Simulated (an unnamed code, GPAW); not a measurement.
# Optical response of MgCd2N2 (model structure)

Aim: the dielectric function of MgCd2N2 (model structure), and the optical constants that follow from it. The cell was made here by substitution or stacking, whether or not such a phase is known. It was built so: All Ca replaced by Mg and P replaced by N in the P-3m1 structure of CaCd2P2. The cell is first relaxed with the unnamed code.

Main program and level: GPAW 26.7.0; DFT, PBE, plane-wave PAW (GPAW data sets), scalar-relativistic, RPA, optical limit.

## 1. Set-up

Symmetry: P-3m1, No. 164, trigonal system. Conventional cell: a = 3.670 Å, b = 3.670 Å, c = 6.032 Å, α = 90.00°, β = 90.00°, γ = 120.00°. Nearest to Cd lie 4 N at 2.24 to 2.39 Å. Nearest to Mg lie 6 N at 2.57 Å. N has 4 Cd at 2.24 to 2.39 Å and 3 Mg at 2.57 Å nearest. All Ca replaced by Mg and P replaced by N in the P-3m1 structure of CaCd2P2. Farther neighbours and most contacts between anions are not listed.

Structure file:

```
Cd Mg N
1.0
     3.66951    0.00000    0.00000
    -1.83476    3.17789    0.00000
     0.00000    0.00000    6.03235
Cd Mg N
2 1 2
Direct
  0.66667 0.33333 0.36310
  0.33333 0.66667 0.63690
  0.00000 0.00000 0.00000
  0.66667 0.33333 0.75950
  0.33333 0.66667 0.24050
```

## 2. Relaxation

The structure was built or cut out here, so it is relaxed before any spectrum is computed.

This step: DFT, PBE, plane-wave PAW, default files, scalar-relativistic, relaxation (unnamed code).

input.yaml reads:

```yaml
crystal:
  lattice:
    - [3.6695146, 0.0, 0.0]
    - [-1.8347573, 3.17789286, 0.0]
    - [0.0, 0.0, 6.03234912]
  atoms:
    - { symbol: Cd, position: [0.66666667, 0.33333333, 0.3631] }
    - { symbol: Cd, position: [0.33333333, 0.66666667, 0.6369] }
    - { symbol: Mg, position: [0.0, 0.0, 0.0] }
    - { symbol: "N", position: [0.66666667, 0.33333333, 0.7595] }
    - { symbol: "N", position: [0.33333333, 0.66666667, 0.2405] }
kpoints:
  mp_grid: { grid: [7, 7, 4] }
scf:
  occupations: { method: fermi_dirac, width: 0.05 }
hamiltonian:
  xc: pbe
output:
  forces: true
  stress: true
relax:
  f_tol: 0.02
  max_steps: 50
  cell: {}
```

Launch:

```
$ dft run input.yaml --threads 1 --pin off --max-ram 4096MiB --backend cpu --events-out ev --progress --plain --runs-dir out
```

Numbers of over 12 decimals in the logs are rounded to 6 here.

Output:

```text
Engine: dft, aarch64-unknown-linux-gnu
Pseudopotentials: kind: paw
Pseudopotential: Cd, paw, valence charge 20, recommended cutoff 420 eV (normal), Cd.paw
Pseudopotential: Mg, paw, valence charge 10, recommended cutoff 420 eV (normal), Mg.paw
Pseudopotential: N, paw, valence charge 5, recommended cutoff 420 eV (normal), N.paw
Functional definition: PBE
  parameter kappa = 0.804
  parameter beta = 0.066725
  exchange = pbe_x(kappa = kappa, mu = beta*pi^2/3)
  correlation = pbe_c(beta = beta)
Crystal: 5 atoms, lattice volume = 70.345 Å³
Basis set: ecut = 420 eV, 1365 PW (Γ), exchange–correlation on 50×50×90 points (8 copies of the dense FFT grid, shifted against one another)
Bands: 36, of which v1, the nominal top of the filled ones, is band 30 counted from 1 (29 counted from 0)
Symmetry: 12 space group operations
Space group: P-3m1 (ITA 164), of the structure as read, at distance tolerance 4.1e-5 Å
k-points: 28 of 196
Non-local potential: Cd, projectors of the file, l = 0: 3, l = 1: 2, l = 2: 2, l = 3: 1
Non-local potential: Mg, projectors of the file, l = 0: 3, l = 1: 2, l = 2: 1
Non-local potential: N, projectors of the file, l = 0: 2, l = 1: 2, l = 2: 1
PAW form: soft (Blöchl's): semilocal exchange-correlation on the pseudo side does not see the compensation charge
PAW one-centre angular grid: Cd, 590 points (default); XC on 64 Gauss nodes
PAW one-centre angular grid: Mg, 110 points (default); XC on 64 Gauss nodes
PAW one-centre angular grid: N, 110 points (default); XC on 64 Gauss nodes
Initial density: superposition of atomic densities (neutral atoms: chi_scale 0, normalization atom), corrected by the library's trained network
Initial wavefunctions: pseudopotential atomic-orbital guess
Functional: x = pbe(κ = 0.804, μ = 0.219515), c = pbe(β = 0.066725)
SCF iter   1: F=—  HF=-19198.638838 eV  |F-HF|=—  |Δ(HF+E_count)|=         —  Δρ=1.85e-3  dr2=6.56e-3  ethr=1.77e-3  ⟨swp⟩=6.0  Hψ=3631  notcnv=0
preconditioner: auto → Resta (q_TF=auto, 2.657 Å⁻¹)  ε∞=5.9  [insulator: Δε(μ)=0.587 eV  Ē_g=11.999 eV  σ=0.050 eV  W_gap=0.81  n_scr=22 (ndim 8)  ℏωp=26.6 eV  f_vac=0.005  D(μ)=0.18/eV (n_scr^D=0)  ε∞_Penn≈5.9]
SCF iter   2: F=—  HF=-19198.639837 eV  |F-HF|=—  |Δ(HF+E_count)|=   9.99e-4  Δρ=8.81e-4  dr2=1.98e-3  ethr=1.09e-5  ⟨swp⟩=2.8  Hψ=1742  notcnv=0  defer=6
SCF iter   3: F=—  HF=-19198.639511 eV  |F-HF|=—  |Δ(HF+E_count)|=   3.26e-4  Δρ=3.19e-4  dr2=7.49e-5  ethr=3.30e-6  ⟨swp⟩=2.0  Hψ=1395  notcnv=0  defer=6
SCF iter   4: F=—  HF=-19198.639502 eV  |F-HF|=—  |Δ(HF+E_count)|=   8.83e-6  Δρ=1.08e-4  dr2=1.08e-5  ethr=1.25e-7  ⟨swp⟩=2.0  Hψ=1551  notcnv=0  defer=6
SCF iter   5: F=—  HF=-19198.639502 eV  |F-HF|=—  |Δ(HF+E_count)|=   2.65e-7  Δρ=3.59e-5  dr2=1.05e-6  ethr=1.79e-8  ⟨swp⟩=2.1  Hψ=1462  notcnv=0  defer=6
SCF iter   6: F=—  HF=-19198.639502 eV  |F-HF|=—  |Δ(HF+E_count)|=   3.60e-8  Δρ=1.21e-5  dr2=1.19e-7  ethr=1.75e-9  ⟨swp⟩=2.0  Hψ=1331  notcnv=0  defer=6
SCF iter   7: F=-19198.639502 eV  HF=-19198.639502 eV  |F-HF|=8.37e-11  |Δ(HF+E_count)|=   6.19e-9  Δρ=3.04e-6  dr2=6.66e-9  ethr=1.67e-10  ⟨swp⟩=4.0  Hψ=3276  notcnv=0
SCF 1 converged in 7 iterations: F = -19198.639502 eV  dr2 = 6.66e-9
  greatest PAW one-centre occupation: 1.000 electrons in one spin orbital (limit 2), on the Cd atom at site 1 (counted from 0), in its partial waves of l = 0
relax step   1: F+E_penalty+E_count = -19198.63950212 eV  Δ(F+E_penalty+E_count) = +0.000e0 eV  max|allowed force component| = 1.658e0 eV/Å  Δτ_max = 0.0000 Å  P = +7.348 GPa  Ω = 70.345 Å³  (7 SCF iters, dr2 threshold 1.00e-7 eV, accepted)
Crystal: 5 atoms, lattice volume = 70.531 Å³
Basis set: ecut = 420 eV, 1399 PW (Γ), exchange–correlation on 50×50×90 points (8 copies of the dense FFT grid, shifted against one another)
Initial density: handed on by an earlier stage of this run
Initial wavefunctions: those handed on with the density
iter 1 solved again at ethr=2.66e-4 eV; its pass at ethr=3.10e-3 eV (dr2=1.59e-1 eV) is discarded
SCF iter   1: F=—  HF=-19199.108975 eV  |F-HF|=—  |Δ(HF+E_count)|=         —  Δρ=1.75e-2  dr2=1.62e-1  ethr=2.66e-4  ⟨swp⟩=1.2  Hψ=4810  notcnv=0
preconditioner: auto → Resta (q_TF=auto, 2.656 Å⁻¹)  ε∞=6.1  [insulator: Δε(μ)=0.603 eV  Ē_g=11.794 eV  σ=0.050 eV  W_gap=0.90  n_scr=22 (ndim 8)  ℏωp=26.5 eV  f_vac=0.016  D(μ)=0.19/eV (n_scr^D=0)  ε∞_Penn≈6.1]
SCF iter   2: F=—  HF=-19199.076065 eV  |F-HF|=—  |Δ(HF+E_count)|=   3.29e-2  Δρ=6.89e-3  dr2=2.60e-2  ethr=2.66e-4  ⟨swp⟩=2.0  Hψ=1488  notcnv=0
SCF iter   3: F=—  HF=-19199.074404 eV  |F-HF|=—  |Δ(HF+E_count)|=   1.66e-3  Δρ=3.24e-3  dr2=4.88e-3  ethr=4.33e-5  ⟨swp⟩=2.0  Hψ=1398  notcnv=0  defer=3
SCF iter   4: F=—  HF=-19199.074718 eV  |F-HF|=—  |Δ(HF+E_count)|=   3.13e-4  Δρ=6.75e-4  dr2=3.72e-4  ethr=8.13e-6  ⟨swp⟩=2.0  Hψ=1278  notcnv=0  defer=3
SCF iter   5: F=—  HF=-19199.074740 eV  |F-HF|=—  |Δ(HF+E_count)|=   2.21e-5  Δρ=1.90e-4  dr2=1.81e-5  ethr=6.21e-7  ⟨swp⟩=2.1  Hψ=1435  notcnv=0  defer=3
SCF iter   6: F=—  HF=-19199.074746 eV  |F-HF|=—  |Δ(HF+E_count)|=   5.86e-6  Δρ=8.60e-5  dr2=4.21e-6  ethr=3.01e-8  ⟨swp⟩=2.0  Hψ=1720  notcnv=0  defer=3
SCF iter   7: F=-19199.074745 eV  HF=-19199.074745 eV  |F-HF|=1.79e-7  |Δ(HF+E_count)|=   4.91e-7  Δρ=2.00e-5  dr2=3.22e-7  ethr=8.33e-10  ⟨swp⟩=2.9  Hψ=3980  notcnv=0
SCF 2 converged in 7 iterations: F = -19199.074745 eV  dr2 = 3.22e-7
relax step   2: F+E_penalty+E_count = -19199.07474537 eV  Δ(F+E_penalty+E_count) = -4.352e-1 eV  max|allowed force component| = 1.819e-1 eV/Å  Δτ_max = 0.1982 Å  P = +0.743 GPa  Ω = 70.531 Å³  energy of the carried Pulay correction = -3.533e-4 eV  (7 SCF iters, dr2 threshold 5.00e-7 eV, accepted)
Crystal: 5 atoms, lattice volume = 71.522 Å³
Basis set: ecut = 420 eV, 1389 PW (Γ), exchange–correlation on 50×50×90 points (8 copies of the dense FFT grid, shifted against one another)
iter 1 solved again at ethr=2.59e-5 eV; its pass at ethr=3.10e-3 eV (dr2=1.55e-2 eV) is discarded
SCF iter   1: F=—  HF=-19199.199450 eV  |F-HF|=—  |Δ(HF+E_count)|=         —  Δρ=3.83e-3  dr2=1.56e-2  ethr=2.59e-5  ⟨swp⟩=1.4  Hψ=4684  notcnv=0
preconditioner: auto → Resta (q_TF=auto, 2.650 Å⁻¹)  ε∞=6.0  [insulator: Δε(μ)=0.599 eV  Ē_g=11.775 eV  σ=0.050 eV  W_gap=0.90  n_scr=22 (ndim 8)  ℏωp=26.3 eV  f_vac=0.009  D(μ)=0.19/eV (n_scr^D=0)  ε∞_Penn≈6.0]
SCF iter   2: F=—  HF=-19199.196939 eV  |F-HF|=—  |Δ(HF+E_count)|=   2.51e-3  Δρ=1.85e-3  dr2=3.47e-3  ethr=2.59e-5  ⟨swp⟩=1.4  Hψ=1028  notcnv=0
SCF iter   3: F=—  HF=-19199.196496 eV  |F-HF|=—  |Δ(HF+E_count)|=   4.43e-4  Δρ=3.86e-4  dr2=1.13e-4  ethr=5.78e-6  ⟨swp⟩=2.0  Hψ=1448  notcnv=0
[...]
relax step   7: F+E_penalty+E_count = -19199.41001244 eV  Δ(F+E_penalty+E_count) = -2.375e-3 eV  max|allowed force component| = 5.872e-3 eV/Å  Δτ_max = 0.0106 Å  P = +0.049 GPa  Ω = 71.282 Å³  energy of the carried Pulay correction = -1.770e-3 eV  (6 SCF iters, dr2 threshold 5.00e-7 eV, accepted)
relax step   8: F+E_penalty+E_count = -19199.40997589 eV  Δ(F+E_penalty+E_count) = +3.655e-5 eV  max|allowed force component| = 8.997e-3 eV/Å  Δτ_max = 0.0018 Å  P = -0.017 GPa  Ω = 71.307 Å³  energy of the carried Pulay correction = -1.817e-3 eV  (6 SCF iters, dr2 threshold 3.62e-8 eV, accepted)
relax step   9: F+E_penalty+E_count = -19199.40999058 eV  Δ(F+E_penalty+E_count) = -1.469e-5 eV  max|allowed force component| = 1.545e-4 eV/Å  Δτ_max = 0.0013 Å  P = -0.001 GPa  Ω = 71.311 Å³  energy of the carried Pulay correction = -1.825e-3 eV  (6 SCF iters, dr2 threshold 8.42e-9 eV, accepted)
relax step  10: F+E_penalty+E_count = -19199.42985856 eV  Δ(F+E_penalty+E_count) = -1.987e-2 eV  max|allowed force component| = 6.108e-3 eV/Å  Δτ_max = 0.0000 Å  P = +0.310 GPa  Ω = 71.311 Å³  stress off target by 9.92e-1 GPa  SCF on the basis re-selected at this cell (its energy is not comparable with the rows above)  (8 SCF iters)
relax step  11: F+E_penalty+E_count = -19199.43387910 eV  Δ(F+E_penalty+E_count) = -4.021e-3 eV  max|allowed force component| = 8.178e-3 eV/Å  Δτ_max = 0.0152 Å  P = +0.127 GPa  Ω = 71.545 Å³  energy of the carried Pulay correction = -2.979e-4 eV  (6 SCF iters, dr2 threshold 5.00e-7 eV, accepted)
relax step  12: F+E_penalty+E_count = -19199.43377669 eV  Δ(F+E_penalty+E_count) = +1.024e-4 eV  max|allowed force component| = 6.236e-4 eV/Å  Δτ_max = 0.0027 Å  P = +0.012 GPa  Ω = 71.692 Å³  energy of the carried Pulay correction = -5.498e-4 eV  (6 SCF iters, dr2 threshold 1.26e-7 eV, accepted)
relax step  13: F+E_penalty+E_count = -19199.43477711 eV  Δ(F+E_penalty+E_count) = -1.000e-3 eV  max|allowed force component| = 8.403e-4 eV/Å  Δτ_max = 0.0000 Å  P = +0.017 GPa  Ω = 71.692 Å³  stress off target by 6.55e-2 GPa  SCF on the basis re-selected at this cell (its energy is not comparable with the rows above)  (6 SCF iters)
relax step  14: F+E_penalty+E_count = -19199.43476334 eV  Δ(F+E_penalty+E_count) = +1.378e-5 eV  max|allowed force component| = 4.887e-4 eV/Å  Δτ_max = 0.0012 Å  P = +0.001 GPa  Ω = 71.716 Å³  energy of the carried Pulay correction = -3.697e-5 eV  (6 SCF iters, dr2 threshold 1.07e-8 eV, accepted)
iter 1 solved again at ethr=4.49e-8 eV; its pass at ethr=3.10e-3 eV (dr2=2.70e-5 eV) is discarded
SCF iter   1: F=—  HF=-19199.434818 eV  |F-HF|=—  |Δ(HF+E_count)|=         —  Δρ=3.72e-6  dr2=4.10e-9  ethr=4.49e-8  ⟨swp⟩=3.1  Hψ=6266  notcnv=0
eigensolver tolerance schedule: the retry pair's looser diagonalisation over-reported the residual by 6569.28 of it (diagonalisation noise at 0.11 of the residual, at the tolerance the schedule requests for it); recorded, not acted on — ethr = c·dr2/N_el stays at c = 1.0e-1
SCF iter   2: F=—  HF=-19199.434774 eV  |F-HF|=—  |Δ(HF+E_count)|=   4.34e-5  Δρ=1.98e-6  dr2=5.66e-10  ethr=6.84e-12  ⟨swp⟩=3.0  Hψ=2317  notcnv=0
SCF iter   3: F=—  HF=-19199.434774 eV  |F-HF|=—  |Δ(HF+E_count)|=   1.77e-9  Δρ=7.48e-7  dr2=1.84e-10  ethr=1.00e-12  ⟨swp⟩=2.0  Hψ=1768  notcnv=0
SCF iter   4: F=—  HF=-19199.434774 eV  |F-HF|=—  |Δ(HF+E_count)|=  2.98e-10  Δρ=1.97e-7  dr2=6.45e-11  ethr=1.00e-12  ⟨swp⟩=1.3  Hψ=1024  notcnv=0
iter 5 did not close the SCF: its close was put off for the readings that it lacked (scf_convergence_deferred on its scf_iter line)
SCF iter   5: F=-19199.434774 eV  HF=-19199.434774 eV  |F-HF|=7.28e-12  |Δ(HF+E_count)|=  3.64e-12  Δρ=1.11e-7  dr2=1.99e-11  ethr=1.00e-12  ⟨swp⟩=1.0  Hψ=1008  notcnv=0
iter 6 did not close the SCF: its close was put off for the readings that it lacked (scf_convergence_deferred on its scf_iter line)
SCF iter   6: F=-19199.434774 eV  HF=-19199.434774 eV  |F-HF|=3.64e-12  |Δ(HF+E_count)|=    0.00e0  Δρ=5.22e-8  dr2=4.34e-12  ethr=1.00e-12  ⟨swp⟩=1.0  Hψ=1008  notcnv=0
iter 7 did not close the SCF: its close was put off for the readings that it lacked (scf_convergence_deferred on its scf_iter line)
SCF iter   7: F=-19199.434774 eV  HF=-19199.434774 eV  |F-HF|=1.09e-11  |Δ(HF+E_count)|=  3.64e-12  Δρ=2.86e-8  dr2=1.25e-12  ethr=1.00e-12  ⟨swp⟩=1.0  Hψ=1008  notcnv=0
iter 8 did not close the SCF: its close was put off for the readings that it lacked (scf_convergence_deferred on its scf_iter line)
SCF iter   8: F=-19199.434774 eV  HF=-19199.434774 eV  |F-HF|=3.64e-12  |Δ(HF+E_count)|=    0.00e0  Δρ=1.22e-8  dr2=2.17e-13  ethr=1.00e-12  ⟨swp⟩=1.0  Hψ=1008  notcnv=0
SCF iter   9: F=-19199.434774 eV  HF=-19199.434774 eV  |F-HF|=0.00e0  |Δ(HF+E_count)|=    0.00e0  Δρ=2.67e-9  dr2=1.08e-14  ethr=1.00e-12  ⟨swp⟩=1.1  Hψ=2133  notcnv=0
SCF 15 converged in 9 iterations: F = -19199.434774 eV  dr2 = 1.08e-14
relax step  15: F+E_penalty+E_count = -19199.43477420 eV  Δ(F+E_penalty+E_count) = -1.086e-5 eV  max|allowed force component| = 5.130e-4 eV/Å  Δτ_max = 0.0000 Å  P = +0.001 GPa  Ω = 71.716 Å³  stress off target by 6.73e-3 GPa  SCF on the basis re-selected at this cell (its energy is not comparable with the rows above)  (9 SCF iters)
basis re-selected at this cell: Δ(F+E_penalty+E_count) = -1.086e-5 eV, ΔP = -0.000 GPa vs the last step (what re-selecting the basis moved, of the pressure what is left beyond the Pulay correction that the steps carried, after the strain that the cell walked since its last selection, with what the two solves' SCF thresholds leave and, on support functions, any second-order correction that the steps lacked; it is no m [...]
SCF converged after 9 iterations
Free energy (F): -19199.434774 eV
Harris-Foulkes:  -19199.434774 eV  (|F-HF|=0.00e0)
Internal energy: -19199.426160 eV  (E = F + TS)
E sigma→0 (E₀):  -19199.430467 eV
Entropy (-TS):   -0.008614 eV (-1.723 meV/atom)
Fermi energy:    11.598619 eV
--- Per-component energies (eV) ---
  E_band       = -1105.688055
  E_kinetic    = 1340.925160
  E_local      = -7913.369045  (includes V_loc(G=0)·N_el)
  E_nonlocal   = 253.716840
  E_hartree    = 3495.102802
  E_xc         = -502.498209
  E_vxc        = -633.326690  (∫ρ·V_xc dr)
  E_paw        = -8711.499091  (= ΣΔE_a)
  E_vpaw       = -1143.840125  (= ΣTr[D̂ρ^β])
  E_aug_tail   = 0.000203  (compensation charges beyond the density's cutoff)
  E_ewald      = -7161.804820
  E_smearing   = -0.008614  (= −TS)
  E_closure    = 0.000000  (closes the sum)
  Σ components = -19199.434774   (vs F -19199.434774, Δ=0.00e0)
--- Forces (eV/Å), atoms counted from 1 ---
  atom   1  Cd    -0.00000000     0.00000000    -0.00051304
  atom   2  Cd     0.00000000    -0.00000000     0.00051304
  atom   3  Mg     0.00000000     0.00000000     0.00000000
  atom   4  N     -0.00000000     0.00000000    -0.00002369
  atom   5  N      0.00000000    -0.00000000     0.00002369
  max |Σ_I F_I| component: 1.62e-17 eV/Å
--- Stress (GPa, compression-positive) ---
       -0.001250       0.000000      -0.000000
        0.000000      -0.001250       0.000000
       -0.000000       0.000000       0.006730
  P = ⅓ Tr σ = 0.0014 GPa (0.014 kbar)
--- Relaxed structure (12 steps of the walk, 12 accepted, 3 SCFs on fresh bases) ---
  F+E_penalty+E_count = -19199.43477420 eV   max|allowed force component| = 5.130e-4 eV/Å   (the final SCF, on the basis selected at the relaxed cell)
  cell:  # Å, volume = 71.7160 Å³
    - [3.466081, 0, 2.3692400705353592e-17]
    - [-1.733041, 3.001714, -1.184620035267679e-17]
    - [3.894815750743649e-17, 0, 6.892996]
  atoms:
    - { symbol: Cd, position: [0.666667, 0.333333, 0.332136] }
    - { symbol: Cd, position: [0.333333, 0.666667, 0.667864] }
    - { symbol: Mg, position: [0, 0, 0] }
    - { symbol: N, position: [0.666667, 0.333333, 0.823010] }
    - { symbol: N, position: [0.333333, 0.666667, 0.176990] }
```

The job ended after 54 s (1 thread of Arm Neoverse V1, shared host; peak memory 0.36 GiB).

The steps of the relaxation:

```csv
step,energy less that of the first step (eV),largest force component (eV/Å),pressure (GPa),volume (Å³)
1,0.0000,1.6581,7.35,70.35
2,-0.4352,0.1819,0.74,70.53
3,-0.5570,0.2120,-0.43,71.52
4,-0.6895,0.1996,-0.06,71.24
5,-0.7552,0.0774,-1.12,72.13
6,-0.7681,0.1143,0.95,70.92
7,-0.7705,0.0059,0.05,71.28
8,-0.7705,0.0090,-0.02,71.31
9,-0.7705,0.0002,0.00,71.31
10*,-0.7904,0.0061,0.31,71.31
11,-0.7944,0.0082,0.13,71.55
12,-0.7943,0.0006,0.01,71.69
13*,-0.7953,0.0008,0.02,71.69
14,-0.7953,0.0005,0.00,71.72
15*,-0.7953,0.0005,0.00,71.72
```

Relaxation steps marked * repeat the geometry before them on a plane-wave basis chosen anew for their cell, so energy and pressure can jump there.

The run keeps the 12 symmetry operations that it works with, so distortions that break them were not tested.

```
     cell as run  before  after   change
           a (Å)   3.670  3.466   -5.5 %
           b (Å)   3.670  3.466   -5.5 %
           c (Å)   6.032  6.893  +14.3 %
volume (Å³/atom)   14.07  14.34   +1.9 %
```

The atoms that moved most (Å, as changes of fractional coordinates times the final cell):

| atom | dx | dy | dz | length |
| --- | --- | --- | --- | --- |
| N4 | 0.000 | 0.000 | 0.438 | 0.438 |
| N5 | 0.000 | 0.000 | -0.438 | 0.438 |
| Cd1 | 0.000 | 0.000 | -0.213 | 0.213 |
| Cd2 | 0.000 | 0.000 | 0.213 | 0.213 |

The relaxed structure:

```xyz
5
Lattice="3.4661 0.0000 0.0000 -1.7330 3.0017 0.0000 0.0000 0.0000 6.8930" Properties=species:S:1:pos:R:3 pbc="T T T"
Cd    1.7330    1.0006    2.2894
Cd    0.0000    2.0011    4.6036
Mg    0.0000    0.0000    0.0000
N     1.7330    1.0006    5.6730
N     0.0000    2.0011    1.2200
```

The relaxation ends with a largest force component of 5.1e-4 eV/Å and a pressure of 0.00 GPa.

(Part 1 of 3 ends here.)

[Machine, clock and banner lines and Python warnings are left out of the logs.]

[Logs are printed without paths, hosts, clocks, repeated set-up lines and the standing remarks that a program may print on its own settings, such as how far it seeks lower states.]

[Hosts, paths, dates, database ids (printed as entryN), source tags and the programs' standing remarks are cut or masked in the printed files.]
